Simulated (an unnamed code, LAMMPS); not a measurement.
**Liquid Cu47Zr53 (at. %) at 1530 K (62 atoms): cheaper and dearer calculations compared**

Aim: see how far forces, energy and pressure of liquid Cu47Zr53 (at. %) at 1530 K (62 atoms) move when the settings change, and what each change costs. A setting counts as converged where the r.m.s. difference of forces stays under 1 % of the r.m.s. force.

Program: the unnamed code. Level of theory: Kohn-Sham DFT, PBE, PAW (set soft_2), plane waves. Results are calculated unless marked as measured.

## 1. The starting structure

The cell holds 62 atoms: 29 Cu and 33 Zr. Cell: a = 10.663 Å, b = 10.663 Å, c = 10.663 Å, α = 90.0°, β = 90.0°, γ = 90.0°. 62 atoms (29 Cu, 33 Zr) placed at random at 6.55 g/cm³, melted at 2200 K for 10 ps at fixed volume with the Finnis-Sinclair Cu-Zr potential (Mendelev, file CuZr_mm.eam.fs of the LAMMPS distribution). Snapshot at the end of a hold of 10 ps at 1530 K and zero pressure.

What the set-up can't give: The starting topology of bonds comes from the classical model, and needn't be the one that DFT or experiment would give. The electron count is odd and the run has no spin polarisation.

## 2. The classical run that made the cell

A classical potential supplies the starting structure, since it reaches far longer times than DFT.

This step: classical MD, Finnis-Sinclair Cu-Zr potential (Mendelev, file CuZr_mm.eam.fs of the LAMMPS distribution) (LAMMPS 22 Jul 2025 - Update 4).

Contents of in.lmp:

```
# melt-quench of Cu29Zr33
units metal
atom_style atomic
boundary p p p
region box block 0 10.7139 0 10.7139 0 10.7139
create_box 2 box
mass 1 63.5460   # Cu
mass 2 91.2240   # Zr
create_atoms 1 random 29 119241 NULL overlap 1.95 maxtry 2000
create_atoms 2 random 33 119248 NULL overlap 1.95 maxtry 2000
pair_style eam/fs
pair_coeff * * CuZr_mm.eam.fs Cu Zr
neigh_modify delay 0 every 1 check yes
thermo_style custom step time temp pe press density
thermo_modify norm yes
timestep 0.002
thermo 100
min_style cg
minimize 1e-4 1e-4 200 2000
reset_timestep 0
velocity all create 2200 119242 mom yes dist gaussian
fix lim all nve/limit 0.05
fix lan all langevin 2200 2200 0.2 119243 zero yes
thermo 500
run 1000 post no
unfix lim
unfix lan
thermo 833
fix md all nvt temp 2200 2200 0.2
run 5000 post no
unfix md
thermo 833
fix md all npt temp 2200 1530 0.2 iso 0 0 2
run 2500 post no
unfix md
compute msd all msd com yes
thermo 1250
fix md all npt temp 1530 1530 0.2 iso 0 0 2
run 5000 post no
print "== T1530: mean square displacement over the hold $(c_msd[4]:%.2f) A^2"
unfix md
uncompute msd
write_dump all custom T1530.dump id type xs ys zs modify sort id
```

Command:

```
$ lmp -in in.lmp -log none -nocite
```

Numbers of over 12 decimals in the logs are rounded to 6 here.

Log:

```text
LAMMPS (22 Jul 2025 - Update 4)
Created orthogonal box = (0 0 0) to (10.7139 10.7139 10.7139)
Created 29 atoms
Created 33 atoms
   Step          Time           Temp          PotEng         Press         Density
         0   0              0             -2.556609       367525.62      6.5529493
        85   0.17           0             -4.849175      -67830.224      6.5529493
Minimization stats:
  Stopping criterion = energy tolerance
  Energy initial, next-to-last, final =
     -2.55660901749838  -4.84876910425314  -4.84917498597027
  Force two-norm initial, final = 100.16142 0.41292498
  Iterations, force evaluations = 85 112
   Step          Time           Temp          PotEng         Press         Density
         0   0              2200          -4.849175      -52764.38       6.5529493
       500   1              1908.4387     -4.5668939     -5285.982       6.5529493
[... 6 lines left out ...]
      3332   6.664          2158.4359     -4.4703777      21005.929      6.5529493
      4165   8.33           2131.693      -4.5290876      6607.3147      6.5529493
      4998   9.996          2211.5392     -4.4996235     -10820.309      6.5529493
      5831   11.662         2116.1349     -4.5246448     -918.62899      6.5529493
[... 1 line left out ...]
   Step          Time           Temp          PotEng         Press         Density
[... 5 lines left out ...]
   Step          Time           Temp          PotEng         Press         Density
[... 2 lines left out ...]
     10000   20             1455.2126     -4.6665388     -11815.633      6.7099042
     11250   22.5           1463.6626     -4.69105       -12697.548      6.7548008
     12500   25             1835.295      -4.6849923      14217.256      6.8541985
     13500   27             1360.3079     -4.6995118     -26612.266      6.64635
== T1530: mean square displacement over the hold 9.94 A^2
```

## 3. Plane-wave single point

The first run fixes the reference, at a cutoff of 420 eV.

Contents of input.yaml:

```yaml
crystal:
  lattice:
    - [10.66348, 0.0, 0.0]
    - [0.0, 10.66348, 0.0]
    - [0.0, 0.0, 10.66348]
  atoms:
    - { symbol: Cu, position: [0.02159, 0.61426, 0.43506] }
    - { symbol: Cu, position: [0.13604, 0.46471, 0.27901] }
    - { symbol: Cu, position: [0.95332, 0.92859, 0.81172] }
    - { symbol: Cu, position: [0.8924, 0.98435, 0.33541] }
    - { symbol: Cu, position: [0.03932, 0.34884, 0.06932] }
    - { symbol: Cu, position: [0.53171, 0.48713, 0.16746] }
    - { symbol: Cu, position: [0.80782, 0.38475, 0.1079] }
    - { symbol: Cu, position: [0.84699, 0.72263, 0.41075] }
    - { symbol: Cu, position: [0.27847, 0.8886, 0.61816] }
    - { symbol: Cu, position: [0.69062, 0.2635, 0.59321] }
    - { symbol: Cu, position: [0.19473, 0.77095, 0.05893] }
    - { symbol: Cu, position: [0.14098, 0.73886, 0.80784] }
    - { symbol: Cu, position: [0.4105, 0.94862, 0.42028] }
    - { symbol: Cu, position: [0.89067, 0.70614, 0.93183] }
    - { symbol: Cu, position: [0.92217, 0.36973, 0.61115] }
    - { symbol: Cu, position: [0.09087, 0.14041, 0.97661] }
    - { symbol: Cu, position: [0.65473, 0.1166, 0.79494] }
    - { symbol: Cu, position: [0.4453, 0.80222, 0.05613] }
    - { symbol: Cu, position: [0.48549, 0.93223, 0.81112] }
    - { symbol: Cu, position: [0.21372, 0.91199, 0.88277] }
    - { symbol: Cu, position: [0.07219, 0.86061, 0.28824] }
    - { symbol: Cu, position: [0.64911, 0.623, 0.80179] }
    - { symbol: Cu, position: [0.45185, 0.4087, 0.96358] }
    - { symbol: Cu, position: [0.37391, 0.15658, 0.34911] }
    - { symbol: Cu, position: [0.10756, 0.56523, 0.96919] }
    - { symbol: Cu, position: [0.8803, 0.49279, 0.93715] }
    - { symbol: Cu, position: [0.74442, 0.80429, 0.1538] }
    - { symbol: Cu, position: [0.72363, 0.56002, 0.27884] }
    - { symbol: Cu, position: [0.16694, 0.04582, 0.43856] }
    - { symbol: Zr, position: [0.7064, 0.52874, 0.5403] }
    - { symbol: Zr, position: [0.9181, 0.38218, 0.359] }
    - { symbol: Zr, position: [0.03973, 0.85899, 0.54367] }
    - { symbol: Zr, position: [0.39101, 0.67506, 0.84786] }
    - { symbol: Zr, position: [0.30223, 0.29029, 0.16497] }
    - { symbol: Zr, position: [0.18035, 0.2921, 0.53742] }
    - { symbol: Zr, position: [0.56022, 0.7368, 0.32596] }
    - { symbol: Zr, position: [0.55246, 0.98663, 0.15057] }
    - { symbol: Zr, position: [0.77125, 0.8368, 0.64859] }
    - { symbol: Zr, position: [0.66004, 0.01138, 0.44141] }
    - { symbol: Zr, position: [0.21545, 0.59188, 0.5918] }
    - { symbol: Zr, position: [0.82523, 0.11402, 0.15222] }
    - { symbol: Zr, position: [0.67455, 0.86893, 0.90848] }
    - { symbol: Zr, position: [0.63238, 0.60327, 0.01403] }
    - { symbol: Zr, position: [0.41482, 0.4258, 0.41601] }
    - { symbol: Zr, position: [0.0787, 0.36619, 0.81978] }
    - { symbol: Zr, position: [0.48037, 0.0998, 0.6099] }
    - { symbol: Zr, position: [0.27581, 0.99241, 0.14434] }
    - { symbol: Zr, position: [0.30502, 0.56042, 0.07943] }
    - { symbol: Zr, position: [0.94534, 0.62819, 0.70392] }
    - { symbol: Zr, position: [0.45599, 0.39783, 0.69664] }
    - { symbol: Zr, position: [0.71898, 0.37595, 0.81551] }
    - { symbol: Zr, position: [0.34808, 0.18018, 0.85285] }
    - { symbol: Zr, position: [0.90903, 0.14521, 0.52819] }
    - { symbol: Zr, position: [0.12812, 0.0671, 0.7237] }
    - { symbol: Zr, position: [0.00475, 0.92761, 0.06394] }
    - { symbol: Zr, position: [0.07029, 0.17281, 0.2817] }
    - { symbol: Zr, position: [0.25166, 0.69117, 0.32279] }
    - { symbol: Zr, position: [0.65711, 0.28127, 0.31103] }
    - { symbol: Zr, position: [0.50733, 0.77323, 0.60447] }
    - { symbol: Zr, position: [0.8651, 0.16614, 0.91337] }
    - { symbol: Zr, position: [0.60578, 0.22355, 0.02982] }
    - { symbol: Zr, position: [0.95124, 0.6194, 0.16706] }
kpoints:
  mp_grid: { grid: [2, 2, 2] }
hamiltonian:
  xc: pbe
scf:
  occupations: { method: fermi_dirac, width: 0.1 }
output:
  forces: true
  stress: true
  populations: intrinsic
  dos:
    method: { smearing: { sigma: 0.1 } }
    de: 0.1
    projected: { site_lists: { Cu: [Cu], Zr: [Zr] } }
  eigenvalues: true
  write_density: true
  write_potential: true
  volumetric_format: npy
  elf: true
```

Command:

```
$ dft run input.yaml --threads 4 --pin off --max-ram 8192MiB --backend cpu --events-out ev --progress --plain --runs-dir out
```

Log:

```text
Engine: dft, x86_64-unknown-linux-gnu
Pseudopotentials: kind: paw
Pseudopotential: Cu, paw, valence charge 19, recommended cutoff 420 eV (normal), Cu.paw
Pseudopotential: Zr, paw, valence charge 12, recommended cutoff 420 eV (normal), Zr.paw
[... 5 lines on functional and potentials left out ...]
Crystal: 62 atoms, lattice volume = 1212.542 Å³
Basis set: ecut = 420 eV, 23703 PW (Γ), exchange–correlation on 144×144×144 points (8 copies of the dense FFT grid, shifted against one another)
Bands: 569, of which v1, the nominal top of the filled ones, is band 474 counted from 1 (473 counted from 0)
Symmetry: 1 space group operations
Space group: P1 (ITA 1), of the structure as read, at distance tolerance 1.1e-4 Å
k-points: 8
[... 5 lines on functional and potentials left out ...]
Initial density: superposition of atomic densities (neutral atoms: chi_scale 0, normalization atom), corrected by the library's trained network
Initial wavefunctions: pseudopotential atomic-orbital guess
Functional: x = pbe(κ = 0.804, μ = 0.219515), c = pbe(β = 0.066725)
SCF iter   1: F=—  HF=-330184.839404 eV  |F-HF|=—  |Δ(HF+E_count)|=         —  Δρ=5.10e-3  dr2=1.20e0  ethr=1.77e-3  ⟨swp⟩=5.1  Hψ=14173  notcnv=0
preconditioner: auto → Kerker (q_TF=auto, 2.618 Å⁻¹)  [metal: Δε(μ)=0.012 eV  Ē_g=4.440 eV  σ=0.100 eV  W_gap=0.03  n_scr=364 (ndim 8)  ℏωp=22.6 eV  f_vac=0.000  D(μ)=69.86/eV (n_scr^D=738)]
SCF iter   2: F=—  HF=-330184.795489 eV  |F-HF|=—  |Δ(HF+E_count)|=   4.39e-2  Δρ=2.50e-3  dr2=2.98e-1  ethr=1.27e-4  ⟨swp⟩=1.0  Hψ=5240  notcnv=0  defer=1
SCF iter   3: F=—  HF=-330184.780611 eV  |F-HF|=—  |Δ(HF+E_count)|=   1.49e-2  Δρ=1.62e-3  dr2=3.02e-2  ethr=3.15e-5  ⟨swp⟩=1.0  Hψ=4504  notcnv=0  defer=1
SCF iter   4: F=—  HF=-330184.776436 eV  |F-HF|=—  |Δ(HF+E_count)|=   4.18e-3  Δρ=4.25e-4  dr2=3.00e-3  ethr=3.19e-6  ⟨swp⟩=2.0  Hψ=7273  notcnv=0  defer=1
SCF iter   5: F=—  HF=-330184.776101 eV  |F-HF|=—  |Δ(HF+E_count)|=   3.34e-4  Δρ=1.09e-4  dr2=2.23e-4  ethr=3.17e-7  ⟨swp⟩=2.0  Hψ=6226  notcnv=0  defer=1
SCF iter   6: F=—  HF=-330184.776071 eV  |F-HF|=—  |Δ(HF+E_count)|=   3.02e-5  Δρ=8.80e-5  dr2=6.31e-5  ethr=2.35e-8  ⟨swp⟩=2.0  Hψ=8138  notcnv=0  defer=1
SCF iter   7: F=—  HF=-330184.777642 eV  |F-HF|=—  |Δ(HF+E_count)|=   1.57e-3  Δρ=3.62e-5  dr2=1.52e-5  ethr=6.67e-9  ⟨swp⟩=2.0  Hψ=8110  notcnv=0  defer=1
SCF iter   8: F=—  HF=-330184.777639 eV  |F-HF|=—  |Δ(HF+E_count)|=   2.39e-6  Δρ=9.11e-6  dr2=1.98e-6  ethr=1.61e-9  ⟨swp⟩=2.0  Hψ=7365  notcnv=0  defer=1
SCF iter   9: F=—  HF=-330184.777639 eV  |F-HF|=—  |Δ(HF+E_count)|=   1.64e-7  Δρ=4.38e-6  dr2=3.14e-7  ethr=2.09e-10  ⟨swp⟩=2.0  Hψ=5382  notcnv=0  defer=1
SCF iter  10: F=—  HF=-330184.777639 eV  |F-HF|=—  |Δ(HF+E_count)|=   2.50e-8  Δρ=4.01e-6  dr2=1.46e-7  ethr=1.06e-11  ⟨swp⟩=11.4  Hψ=26359  notcnv=0
SCF iter  11: F=-330184.777639 eV  HF=-330184.777639 eV  |F-HF|=1.08e-8  |Δ(HF+E_count)|=   2.83e-8  Δρ=8.59e-7  dr2=1.18e-8  ethr=1.06e-11  ⟨swp⟩=6.8  Hψ=23897  notcnv=0
SCF 1 converged in 11 iterations: F = -330184.777639 eV  dr2 = 1.18e-8
  greatest PAW one-centre occupation: 1.000 electrons in one spin orbital (limit 2), on the Cu atom at site 7 (counted from 0), in its partial waves of l = 0
SCF converged after 11 iterations
Free energy (F): -330184.777639 eV
Harris-Foulkes:  -330184.777639 eV  (|F-HF|=1.08e-8)
Internal energy: -330182.482119 eV  (E = F + TS)
E sigma→0 (E₀):  -330183.629879 eV
Entropy (-TS):   -2.295520 eV (-37.025 meV/atom)
Fermi energy:    13.308485 eV
--- Per-component energies (eV) ---
  E_band       = -15987.169854
  E_kinetic    = 19623.206962
  E_local      = -188132.502325  (includes V_loc(G=0)·N_el)
  E_nonlocal   = 13850.091240
  E_hartree    = 81944.357314
  E_xc         = -7906.320489
  E_vxc        = -9617.175945  (∫ρ·V_xc dr)
  E_paw        = -145619.901687  (= ΣΔE_a)
  E_vpaw       = -15599.519643  (= ΣTr[D̂ρ^β])
  E_aug_tail   = 0.008830  (compensation charges beyond the density's cutoff)
  E_ewald      = -103941.421964
  E_smearing   = -2.295520  (= −TS)
  E_closure    = 0.000000  (closes the sum)
  Σ components = -330184.777639   (vs F -330184.777639, Δ=0.00e0)
--- Forces (eV/Å), atoms counted from 1 ---
  atom   1  Cu     1.13990922    -0.75795820     0.00358940
  atom   2  Cu     0.74963371    -0.32426028     0.29939959
  atom   3  Cu    -0.55786389    -0.75131637    -0.05953979
  atom   4  Cu    -0.19611658    -1.24044766     0.61387314
  atom   5  Cu     0.01803062     0.43931790     0.78542878
  atom   6  Cu    -1.01510062    -1.70787394     2.21954750
  atom   7  Cu    -0.77073625    -0.55040907     0.84992584
  atom   8  Cu    -1.62032625     0.99175763    -0.28250724
  atom   9  Cu     0.38799754    -0.19759622     0.29305074
  atom  10  Cu    -0.34020359    -0.09126820    -0.79902665
  atom  11  Cu    -0.15931011    -0.28062643     0.26631859
  atom  12  Cu    -0.80920209    -1.30049155    -0.62328198
  atom  13  Cu    -0.42962269    -1.21255077    -0.49328703
  atom  14  Cu    -0.44314168     1.65935140     0.28816912
[...]
atom  61  Zr    -0.83398564     0.49065504    -0.48674223
  atom  62  Zr     0.30829555     0.06564414     0.10695239
  max |Σ_I F_I| component: 2.94e-5 eV/Å
--- Stress (GPa, compression-positive) ---
       -2.877846      -0.880611       0.760470
       -0.880611      -3.355911      -1.302990
        0.760470      -1.302990      -2.036218
  P = ⅓ Tr σ = -2.7567 GPa (-27.567 kbar)
--- Band table (eV; the first three rows and the last of 8) ---
  k-point 0: bands = ["-100.0600", "-99.8900", "-99.8710", "-99.8341", [... 553 levels ...], "16.3543", "16.3896", "16.4062", "16.4591", "16.4674", "16.4909", "16.5324", "16.5710", "16.5960", "16.6201", "16.6543", "16.7086"]
[...]
--- intrinsic populations: 62 sites ---
  site symbol       q [e]
     0     Cu     18.7066
     1     Cu     18.6678
     2     Cu     18.7148
[...]
61     Zr     12.2943
  spilling = 0.000000 (of n_electrons = 947.000000)
```

It took 5.1 min on 4 threads of Intel Xeon Platinum 8259CL at 2.50GHz (Skylake/Cascade Lake), shared host; peak memory 6 GiB.

The program notes that it cut back its work space to fit the memory limit.

Numbers from this run:

```
free energy                             : -330184.7776 eV
free energy per atom                    : -5325.5609 eV/atom
SCF cycles                              : 11
pressure                                : -2.757 GPa
r.m.s. force component                  : 0.7935 eV/Å
longest force                           : 3.391 eV/Å
Fermi energy                            : 13.31 eV
levels partly filled by over 2 per cent : 215
```

The r.m.s. force component of 0.79 eV/Å and the pressure of -2.8 GPa set the scale for the differences below.

## 4. Γ point alone

Γ alone is the cheapest sampling; it is sound only if the cell is large enough.

input.yaml, the sections that differ from step 3:

```yaml
kpoints:
  mp_grid: { grid: [1, 1, 1] }
output:
  forces: true
  stress: true
  populations: true
  dos:
    method: { smearing: { sigma: 0.1 } }
    de: 0.1
    projected: { site_lists: { Cu: [Cu], Zr: [Zr] } }
  eigenvalues: true
# crystal, hamiltonian, scf: as in step 3
```

Log:

```text
[...]
Crystal: 62 atoms, lattice volume = 1212.542 Å³
Basis set: ecut = 420 eV, 23703 PW (Γ), exchange–correlation on 144×144×144 points (8 copies of the dense FFT grid, shifted against one another)
Bands: 569, of which v1, the nominal top of the filled ones, is band 474 counted from 1 (473 counted from 0)
Symmetry: 1 space group operations
[...]
k-points: 1
[...]
SCF iter   1: F=—  HF=-330184.517755 eV  |F-HF|=—  |Δ(HF+E_count)|=         —  Δρ=6.70e-3  dr2=2.16e0  ethr=1.77e-3  ⟨swp⟩=5.0  Hψ=1756  notcnv=0
[...]
SCF iter  11: F=-330184.390736 eV  HF=-330184.390736 eV  |F-HF|=1.90e-8  |Δ(HF+E_count)|=   4.31e-8  Δρ=1.14e-6  dr2=2.30e-8  ethr=1.06e-11  ⟨swp⟩=8.0  Hψ=1654  notcnv=0
SCF 1 converged in 11 iterations: F = -330184.390736 eV  dr2 = 2.30e-8
[...]
SCF converged after 11 iterations
Free energy (F): -330184.390736 eV
[...]
Internal energy: -330181.948069 eV  (E = F + TS)
E sigma→0 (E₀):  -330183.169403 eV
Entropy (-TS):   -2.442666 eV (-39.398 meV/atom)
Fermi energy:    13.313514 eV
[...]
--- Forces (eV/Å), atoms counted from 1 ---
  atom   1  Cu     1.23478135    -0.75621239    -0.07331546
  atom   2  Cu     0.77150142    -0.36485977     0.39111035
  atom   3  Cu    -0.54992921    -0.82685131    -0.09180752
  atom   4  Cu    -0.25536295    -1.10289809     0.61800002
  atom   5  Cu     0.05045211     0.42367239     0.78242851
  atom   6  Cu    -1.04979661    -1.72697889     2.17124603
  atom   7  Cu    -0.75338313    -0.53351730     0.85173625
  atom   8  Cu    -1.65792442     1.03927457    -0.29404629
  atom   9  Cu     0.37524179    -0.29377992     0.26361037
  atom  10  Cu    -0.41917787    -0.08284094    -0.80841823
  atom  11  Cu    -0.07093074    -0.22654965     0.32692650
  atom  12  Cu    -0.77914685    -1.34461532    -0.73050834
  atom  13  Cu    -0.43308173    -1.22758132    -0.49094360
  atom  14  Cu    -0.49762372     1.57403597     0.25820119
[...]
atom  61  Zr    -0.85932090     0.53885821    -0.64863391
  atom  62  Zr     0.31990526     0.11761184     0.15601514
  max |Σ_I F_I| component: 7.09e-5 eV/Å
--- Stress (GPa, compression-positive) ---
       -2.645885      -0.937030       0.872621
       -0.937030      -3.509964      -1.373092
        0.872621      -1.373092      -2.187305
  P = ⅓ Tr σ = -2.7811 GPa (-27.811 kbar)
--- Band table (eV) ---
[...]
--- Löwdin populations: 62 sites ---
  site symbol       q [e]
     0     Cu     18.6538
     1     Cu     18.6178
     2     Cu     18.6519
[...]
61     Zr     12.0641
  spilling = 0.008228 (of n_electrons = 947.000000)
```

Elapsed: 27 s, on 4 threads; peak memory 2.1 GiB.

Forces differ from the reference by 97 meV/Å r.m.s., 12 % of their size, far over a tolerance of 1 %; the energy by +6.2 meV/atom and the pressure by -0.024 GPa. The setting is coarser than the default on purpose.

(Continued in part 2 of 2.)

[Logs are printed without paths, hosts, clocks, repeated set-up lines and the standing remarks that a program may print on its own settings, such as how far it seeks lower states.]

[Hosts, paths, dates, database ids (printed as entryN), source tags and the programs' standing remarks are cut or masked in the printed files.]
